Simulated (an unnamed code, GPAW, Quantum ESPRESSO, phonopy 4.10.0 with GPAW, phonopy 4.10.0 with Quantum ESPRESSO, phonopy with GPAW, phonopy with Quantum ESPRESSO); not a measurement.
**NaMo (Pm-3m): what a setting does to phonons from forces**

Wanted: convergence of finite-displacement phonons of NaMo (Pm-3m).

Main program and level: Quantum ESPRESSO 7.5; DFT LDA, scalar-relativistic, plane waves, JTH PAW pseudopotentials (first level).

This is a report of a sequence of runs, with most program output left out.

The structure was built from a prototype and need not be the compound's stable phase.

**1. Starting point**

Symmetry: Pm-3m, No. 221, cubic system. The conventional cell has a = 3.683 Å, b = 3.683 Å, c = 3.683 Å, α = 90.00°, β = 90.00°, γ = 90.00°. Nearest to Mo lie 8 Na at 3.19 Å. Na has 8 Mo at 3.19 Å nearest. Farther neighbours are not listed.

**2. A first look**

A cheap run with smearing and empty bands tells whether the crystal has a gap, which sets the smearing width and the k meshes later on.

This step: DFT LDA, scalar-relativistic, plane waves, PAW; PAW set soft_1 (unnamed code).

Contents of input.yaml:

```yaml
crystal:
  lattice:
    - [3.68329454, 0.0, 0.0]
    - [0.0, 3.68329454, 0.0]
    - [0.0, 0.0, 3.68329454]
  atoms:
    - { symbol: Mo, position: [0.0, 0.0, 0.0] }
    - { symbol: Na, position: [0.5, 0.5, 0.5] }
kpoints:
  mp_grid: { grid: [6, 6, 6] }
hamiltonian:
  xc: lda
  pseudopotentials: { kind: paw, paw: { folder: soft_1 }, xc_functional: pbe }
scf:
  occupations: { method: gaussian, width: 0.1 }
output:
  forces: true
  stress: true
  eigenvalues: true
```

Command:

```
> dft run input.yaml --threads 2 --pin off --max-ram 5120MiB --backend cpu --events-out ev --progress --plain --runs-dir out
```

Elapsed: 1.7 s, on 2 threads of AMD EPYC 7R43, shared host; peak memory 0.33 GiB; 2 s of CPU time.

Worked out from the results:

```
pressure          : -13.75 GPa
volume per atom   : 24.98 Å³
gap on the k-mesh : 0 eV
```

No gap opens on this mesh, so smearing is kept; the start stands at -14 GPa.

**3. Relaxing the cell, Quantum ESPRESSO LDA**

A level has its own equilibrium cell, which is sought here; levels that aren't relaxed below take the first one's cell. Plane waves with JTH PAW potentials: the basis doesn't move with the atoms and converges with the cutoff.

This step: DFT LDA, scalar-relativistic, plane waves, JTH PAW pseudopotentials (Quantum ESPRESSO 7.5).

Contents of relax.py:

```python
import os
import numpy as np
from ase.io import read, write
from ase.calculators.espresso import Espresso, EspressoProfile
from ase.constraints import FixSymmetry
from ase.optimize import BFGS
from ase.filters import FrechetCellFilter

def calculator(label):
    return Espresso(profile=EspressoProfile(command='mpirun -n 2 pw.x -nk 2', pseudo_dir=os.path.abspath('pseudo')), directory=label,
                    pseudopotentials={'Mo': 'Mo.upf', 'Na': 'Na.upf'}, kpts=(12, 12, 12),
                    input_data=dict(ecutwfc=68.0, ecutrho=340.0, occupations='smearing', smearing='fd', degauss=0.00735, conv_thr=1e-10,
                                    mixing_beta=0.7, electron_maxstep=200, tprnfor=True, tstress=True))

atoms = read('POSCAR')
atoms.set_constraint(FixSymmetry(atoms, symprec=1e-3))
atoms.calc = calculator('relax')
opt = BFGS(FrechetCellFilter(atoms), trajectory='relax.traj')
if not opt.run(fmax=0.002, steps=80):
    raise RuntimeError('relaxation not converged')
print('cell', atoms.cell.cellpar().round(4), 'volume per atom', round(atoms.get_volume() / len(atoms), 4))
```

Contents of POSCAR:

```
Mo Na
 1.0000000000000000
     3.6832945399999999    0.0000000000000000    0.0000000000000000
     0.0000000000000000    3.6832945399999999    0.0000000000000000
     0.0000000000000000    0.0000000000000000    3.6832945399999999
 Mo  Na 
   1   1
Direct
  0.0000000000000000  0.0000000000000000  0.0000000000000000
  0.4999999999999999  0.4999999999999999  0.4999999999999999
```

Command:

```
> python relax.py
```

Relaxation path:

```tsv
step	energy less that of the first step (eV)	volume (Å³)
1	0.0000	49.97
2	-0.1795	47.79
3	-0.9283	35.40
4	-0.9351	33.41
5	-0.9394	34.15
6	-0.9394	34.12
```

```tsv
conventional cell, symmetrised	before	after	change
a (Å)	3.683	3.243	-11.9 %
b (Å)	3.683	3.243	-11.9 %
c (Å)	3.683	3.243	-11.9 %
volume (Å³/atom)	24.98	17.06	-31.7 %
```

The relaxed structure:

```xyz
2
Lattice="3.2433 0.0000 0.0000 0.0000 3.2433 0.0000 0.0000 0.0000 3.2433" Properties=species:S:1:pos:R:3 pbc="T T T"
Mo    0.0000    0.0000    0.0000
Na    1.6216    1.6216    1.6216
```

Numbers from this step:

* volume per atom: 17.06 Å³

The cutoff is raised for this step, since the stress converges more slowly than the forces and a low one would shrink the cell.

**4. Forces on displaced atoms, Quantum ESPRESSO LDA (own cell)**

At the zone centre all cells move alike, so single atoms of the unit cell are moved, by 0.02 Å along the few directions that symmetry leaves unlike. A plane-wave run of another program serves as the yardstick of the series.

Contents of forces.py:

```python
import os
import numpy as np
from ase.io import read, write
from ase.calculators.espresso import Espresso, EspressoProfile
from glob import glob

def calculator(label):
    return Espresso(profile=EspressoProfile(command='mpirun -n 2 pw.x -nk 2', pseudo_dir=os.path.abspath('pseudo')), directory=label,
                    pseudopotentials={'Mo': 'Mo.upf', 'Na': 'Na.upf'}, kpts=(12, 12, 12),
                    input_data=dict(ecutwfc=50.0, ecutrho=250.0, occupations='smearing', smearing='fd', degauss=0.00735, conv_thr=1e-10,
                                    mixing_beta=0.7, electron_maxstep=200, tprnfor=True, tstress=False))

forces = []
for name in sorted(glob('POSCAR-*')):
    atoms = read(name, format='vasp')
    atoms.calc = calculator(name.replace('POSCAR', 'disp'))
    forces.append(atoms.get_forces())
    print(name, 'energy', round(atoms.get_potential_energy(), 6), 'eV  largest force', round(float(abs(forces[-1]).max()), 5), 'eV/A', flush=True)
np.save('forces.npy', np.array(forces))
```

Contents of POSCAR:

```
Mo Na
 1.0000000000000000
     3.2432658999999990    0.0000000000000000    0.0000000000000000
     0.0000000000000000    3.2432658999999990    0.0000000000000000
     0.0000000000000000    0.0000000000000000    3.2432658999999990
 Mo  Na 
   1   1
Direct
  0.0000000000000000  0.0000000000000000  0.0000000000000000
  0.5000000000000000  0.5000000000000000  0.5000000000000000
```

Contents of displace.py:

```python
import phonopy
from phonopy.interface.calculator import read_crystal_structure, write_supercells_with_displacements

cell, info = read_crystal_structure('POSCAR', interface_mode='vasp')
ph = phonopy.Phonopy(cell, supercell_matrix=[1, 1, 1], primitive_matrix='P')
ph.generate_displacements(distance=0.02)
write_supercells_with_displacements('vasp', ph.supercell, ph.supercells_with_displacements)
ph.save('phonopy_disp.yaml')
print(len(ph.supercells_with_displacements), 'displaced supercells of', len(ph.supercell), 'atoms')
```

Command:

```
> python displace.py
> python forces.py
```

The largest force component is 0.11 eV/Å. The forces are taken at 50 Ry, well under the cutoff of the relaxation, so they carry a larger basis error.

**5. From forces to phonons, Quantum ESPRESSO LDA (own cell)**

Forces over shifts give the constants, symmetry fills in the rest, and the drift of the forces is removed so that the acoustic modes vanish at Γ.

Contents of phonons.py:

```python
import numpy as np
import phonopy

ph = phonopy.load('phonopy_disp.yaml', produce_fc=False, is_nac=False)
f = np.load('forces.npy')
ph.forces = f - f.mean(axis=1, keepdims=True)
ph.produce_force_constants()
ph.symmetrize_force_constants()
ph.run_qpoints([[0, 0, 0]])
print('THz', np.round(ph.qpoints.frequencies[0], 3))
ph.set_irreps([0, 0, 0], degeneracy_tolerance=0.05)
ph.show_irreps()
```

Command:

```
> python phonons.py
```

Numbers from this step:

```yaml
highest_optical_zone_centre_mode_no_lo_to_term: 288.4 cm⁻¹
lowest_optical_zone_centre_mode: 288.4 cm⁻¹
```

No LO-TO term; unit eigenvectors of the mass-weighted matrix. Modes at Γ, with each element's share of the kinetic energy:

```tsv
mode	frequency (cm⁻¹)	symmetry	Mo %	Na %
1	0.0	T1u	81	19
2	0.0	T1u	81	19
3	0.0	T1u	81	19
4	288.4	T1u	19	81
5	288.4	T1u	19	81
6	288.4	T1u	19	81
```

Displacements in mode 4 (288.4 cm⁻¹), the largest set to 1:
```
Mo1  0.00  0.00 -0.24
Na2  0.00  0.00  1.00
```

The lowest optical mode at Γ lies at 288 cm⁻¹.

**6. Forces on displaced atoms, smearing 0.1 eV**

Smearing blurs the Fermi surface: a wide one hides anomalies, a narrow one needs more k-points. Plane waves don't move with the atoms and converge with the cutoff; the PAW setups add fixed atomic parts.

This step: DFT LDA, scalar-relativistic, plane waves, GPAW PAW setups (GPAW 26.7.0).

Contents of forces.py:

```python
import os
import numpy as np
from ase.io import read, write
from gpaw import GPAW, PW, FermiDirac
from glob import glob
from ase.parallel import parprint, world

def calculator(label):
    return GPAW(mode=PW(650), xc='LDA', kpts={'size': (14, 14, 14), 'gamma': True}, occupations=FermiDirac(0.1),
                convergence={'forces': 1e-4, 'density': 1e-7}, maxiter=200, txt=label + '.txt')

forces = []
for name in sorted(glob('POSCAR-*')):
    atoms = read(name, format='vasp')
    atoms.calc = calculator(name.replace('POSCAR', 'disp'))
    forces.append(atoms.get_forces())
    parprint(name, 'energy', round(atoms.get_potential_energy(), 6), 'eV  largest force', round(float(abs(forces[-1]).max()), 5), 'eV/A', flush=True)
if world.rank == 0:
    np.save('forces.npy', np.array(forces))
```

POSCAR is that of step 4.

displace.py is that of step 4.

Command:

```
> python displace.py
> mpirun -n 2 gpaw python forces.py
```

The largest force component is 0.11 eV/Å.

**7. Force constants by phonopy, smearing 0.1 eV**

phonons.py is that of step 5.

Command:

```
> python phonons.py
```

The highest optical mode goes from 288.4 cm⁻¹ in the first run to 285.7 cm⁻¹ in the same cell.

**8. The two compared: Quantum ESPRESSO LDA JTH PAW 50 (own cell) and GPAW LDA 650, width 0.1 eV**

Modes are matched by rank at each shared wavevector, so modes of unlike symmetry can be paired where their order differs.

Worked out from the results:

| Property | Result |
| --- | --- |
| root-mean-square difference | 2.64 cm⁻¹ |
| largest difference | 2.64 cm⁻¹ |

Mode numbers are those of the first run; the acoustic modes at Γ are left out. Frequencies side by side, by row:

```tsv
q (reciprocal lattice)	mode	Quantum ESPRESSO LDA JTH PAW 50 (own cell) (cm⁻¹)	GPAW LDA 650, width 0.1 eV (cm⁻¹)
0 0 0	4	288.4	285.7
0 0 0	5	288.4	285.7
0 0 0	6	288.4	285.7
```

The largest difference on the solved modes is 2.6 cm⁻¹, 0.92 % of the first level's highest frequency.

**9. Displaced cells, smearing 0.02 eV**

Edit forces.py of step 6 so:

```diff
@@ -8,3 +8,3 @@
 def calculator(label):
-    return GPAW(mode=PW(650), xc='LDA', kpts={'size': (14, 14, 14), 'gamma': True}, occupations=FermiDirac(0.1),
+    return GPAW(mode=PW(650), xc='LDA', kpts={'size': (14, 14, 14), 'gamma': True}, occupations=FermiDirac(0.02),
                 convergence={'forces': 1e-4, 'density': 1e-7}, maxiter=200, txt=label + '.txt')
```

POSCAR is that of step 6.

displace.py is that of step 6.

Command:

```
> python displace.py
> mpirun -n 2 gpaw python forces.py
```

The largest force component is 0.11 eV/Å.

**10. Force constants by phonopy, smearing 0.02 eV**

phonons.py is that of step 7.

Command:

```
> python phonons.py
```

The highest optical mode goes from 288.4 cm⁻¹ in the first run to 286.1 cm⁻¹ in the same cell.

**11. The two compared: Quantum ESPRESSO LDA JTH PAW 50 (own cell) and GPAW LDA 650, width 0.02 eV**

Modes are paired by rank here, not by symmetry.

Worked out from the results:

| Quantity | Value |
| --- | --- |
| root-mean-square difference | 2.25 cm⁻¹ |
| largest difference | 2.25 cm⁻¹ |

Mode numbers are those of the first run; the acoustic modes at Γ are left out. Frequencies side by side, by row:

```tsv
q (reciprocal lattice)	mode	Quantum ESPRESSO LDA JTH PAW 50 (own cell) (cm⁻¹)	GPAW LDA 650, width 0.02 eV (cm⁻¹)
0 0 0	4	288.4	286.1
0 0 0	5	288.4	286.1
0 0 0	6	288.4	286.1
```

The largest difference on the solved modes is 2.2 cm⁻¹, 0.78 % of the first level's highest frequency.

**12. Displaced cells, smearing 0.05 eV**

Edit forces.py of step 9 so:

```diff
@@ -8,3 +8,3 @@
 def calculator(label):
-    return GPAW(mode=PW(650), xc='LDA', kpts={'size': (14, 14, 14), 'gamma': True}, occupations=FermiDirac(0.02),
+    return GPAW(mode=PW(650), xc='LDA', kpts={'size': (14, 14, 14), 'gamma': True}, occupations=FermiDirac(0.05),
                 convergence={'forces': 1e-4, 'density': 1e-7}, maxiter=200, txt=label + '.txt')
```

POSCAR is that of step 9.

displace.py is that of step 9.

Command:

```
> python displace.py
> mpirun -n 2 gpaw python forces.py
```

The largest force component is 0.11 eV/Å.

**13. From forces to phonons, smearing 0.05 eV**

phonons.py is that of step 10.

Command:

```
> python phonons.py
```

The highest optical mode goes from 288.4 cm⁻¹ in the first run to 285.9 cm⁻¹ in the same cell.

**14. The two compared: Quantum ESPRESSO LDA JTH PAW 50 (own cell) and GPAW LDA 650, width 0.05 eV**

Worked out from the results:

```
root-mean-square difference : 2.43 cm⁻¹
largest difference          : 2.43 cm⁻¹
```

Mode numbers are those of the first run; the acoustic modes at Γ are left out. Frequencies side by side, by row:

```tsv
q (reciprocal lattice)	mode	Quantum ESPRESSO LDA JTH PAW 50 (own cell) (cm⁻¹)	GPAW LDA 650, width 0.05 eV (cm⁻¹)
0 0 0	4	288.4	285.9
0 0 0	5	288.4	285.9
0 0 0	6	288.4	285.9
```

The largest difference on the solved modes is 2.4 cm⁻¹, 0.84 % of the first level's highest frequency.

**15. Forces on displaced atoms, smearing 0.2 eV**

Edit forces.py of step 12 so:

```diff
@@ -8,3 +8,3 @@
 def calculator(label):
-    return GPAW(mode=PW(650), xc='LDA', kpts={'size': (14, 14, 14), 'gamma': True}, occupations=FermiDirac(0.05),
+    return GPAW(mode=PW(650), xc='LDA', kpts={'size': (14, 14, 14), 'gamma': True}, occupations=FermiDirac(0.2),
                 convergence={'forces': 1e-4, 'density': 1e-7}, maxiter=200, txt=label + '.txt')
```

POSCAR is that of step 12.

displace.py is that of step 12.

Command:

```
> python displace.py
> mpirun -n 2 gpaw python forces.py
```

The largest force component is 0.11 eV/Å.

**16. From forces to phonons, smearing 0.2 eV**

phonons.py is that of step 13.

Command:

```
> python phonons.py
```

The highest optical mode goes from 288.4 cm⁻¹ in the first run to 285.4 cm⁻¹ in the same cell.

**17. Side by side: Quantum ESPRESSO LDA JTH PAW 50 (own cell) and GPAW LDA 650, width 0.2 eV**

Worked out from the results:

| Quantity | Value |
| --- | --- |
| root-mean-square difference | 2.95 cm⁻¹ |
| largest difference | 2.95 cm⁻¹ |

Mode numbers are those of the first run; the acoustic modes at Γ are left out. Frequencies side by side, by row:

```tsv
q (reciprocal lattice)	mode	Quantum ESPRESSO LDA JTH PAW 50 (own cell) (cm⁻¹)	GPAW LDA 650, width 0.2 eV (cm⁻¹)
0 0 0	4	288.4	285.4
0 0 0	5	288.4	285.4
0 0 0	6	288.4	285.4
```

The largest difference on the solved modes is 3.0 cm⁻¹, 1.0 % of the first level's highest frequency.

**18. Forces on displaced atoms, smearing 0.4 eV**

Edit forces.py of step 15 so:

```diff
@@ -8,3 +8,3 @@
 def calculator(label):
-    return GPAW(mode=PW(650), xc='LDA', kpts={'size': (14, 14, 14), 'gamma': True}, occupations=FermiDirac(0.2),
+    return GPAW(mode=PW(650), xc='LDA', kpts={'size': (14, 14, 14), 'gamma': True}, occupations=FermiDirac(0.4),
                 convergence={'forces': 1e-4, 'density': 1e-7}, maxiter=200, txt=label + '.txt')
```

POSCAR is that of step 15.

displace.py is that of step 15.

Command:

```
> python displace.py
> mpirun -n 2 gpaw python forces.py
```

The largest force component is 0.11 eV/Å.

**19. Force constants by phonopy, smearing 0.4 eV**

phonons.py is that of step 16.

Command:

```
> python phonons.py
```

The highest optical mode goes from 288 cm⁻¹ in the first run to 284 cm⁻¹ in the same cell.

**20. Side by side: Quantum ESPRESSO LDA JTH PAW 50 (own cell) and GPAW LDA 650, width 0.4 eV**

Worked out from the results:

```
root-mean-square difference : 3.89 cm⁻¹
largest difference          : 3.89 cm⁻¹
```

Optical modes, paired by symmetry label. Frequencies side by side, by row:

```tsv
q (reciprocal lattice)	mode	Quantum ESPRESSO LDA JTH PAW 50 (own cell) (cm⁻¹)	GPAW LDA 650, width 0.4 eV (cm⁻¹)
0 0 0	4	288.4	284.5
0 0 0	5	288.4	284.5
0 0 0	6	288.4	284.5
```

The largest difference on the solved modes is 3.9 cm⁻¹, 1.3 % of the first level's highest frequency, on a mode that goes from 288 to 284 cm⁻¹.

**21. All levels side by side**

Results are set side by side.

Optical modes at the zone centre, no LO-TO term. Levels:

```tsv
level	volume (Å³/atom)	highest (cm⁻¹)	median (cm⁻¹)	lowest optical (cm⁻¹)	imaginary modes
Quantum ESPRESSO LDA JTH PAW 50 (own cell)	17.06	288.4	288.4	288.4	0
GPAW LDA 650, width 0.1 eV	17.06	285.7	285.7	285.7	0
GPAW LDA 650, width 0.02 eV	17.06	286.1	286.1	286.1	0
GPAW LDA 650, width 0.05 eV	17.06	285.9	285.9	285.9	0
GPAW LDA 650, width 0.2 eV	17.06	285.4	285.4	285.4	0
GPAW LDA 650, width 0.4 eV	17.06	284.5	284.5	284.5	0
```

The highest mode spans 284.5 to 288.4 cm⁻¹ over the rows.

**22. Outcome**

| Property | Result |
| --- | --- |
| space group after relaxation | Pm-3m |
| highest and lowest optical mode, Quantum ESPRESSO LDA JTH PAW 50 (own cell) | 288 and 288 cm⁻¹ |
| highest and lowest optical mode, GPAW LDA 650, width 0.1 eV | 286 and 286 cm⁻¹ |
| highest and lowest optical mode, GPAW LDA 650, width 0.02 eV | 286 and 286 cm⁻¹ |
| highest and lowest optical mode, GPAW LDA 650, width 0.05 eV | 286 and 286 cm⁻¹ |
| highest and lowest optical mode, GPAW LDA 650, width 0.2 eV | 285 and 285 cm⁻¹ |
| highest and lowest optical mode, GPAW LDA 650, width 0.4 eV | 284 and 284 cm⁻¹ |
| highest optical zone-centre mode (no LO-TO term) (first level) | 288.4 cm⁻¹ |

Beside width 0.1 eV, width 0.02 eV, width 0.05 eV, width 0.2 eV and width 0.4 eV hold all modes within the tolerance of 3 cm⁻¹, so every setting tried is enough at that level. Against the plane-wave reference width 0.1 eV misses by 0.92 % of its highest frequency (root mean square), an offset that the series doesn't resolve (program, basis, potentials). With Quantum ESPRESSO LDA the optical modes of NaMo at the zone centre lie at 288 cm⁻¹, so it is stable at Γ. No row of the table has an imaginary mode at the zone centre; other wavevectors were not solved. All members share one cell. These are harmonic frequencies at zero temperature: anharmonic shifts and linewidths and thermal expansion are left out. In a metal the frequencies hang on the k mesh and the smearing, most of all near Kohn anomalies. The runs are without spin polarisation, although the cell has an odd electron count or an open d or f shell, so a magnetic state was not tested. The unnamed code's run uses PAW files made for PBE under another functional. The structure is a hypothetical one, built on a prototype.

[Host names and launcher messages were left out of these logs when they were recorded.]

[Logs are printed without paths, hosts, clocks, repeated set-up lines and the standing remarks that a program may print on its own settings, such as how far it seeks lower states.]

[Hosts, paths, dates, database ids (printed as entryN), source tags and the programs' standing remarks are cut or masked in the printed files.]
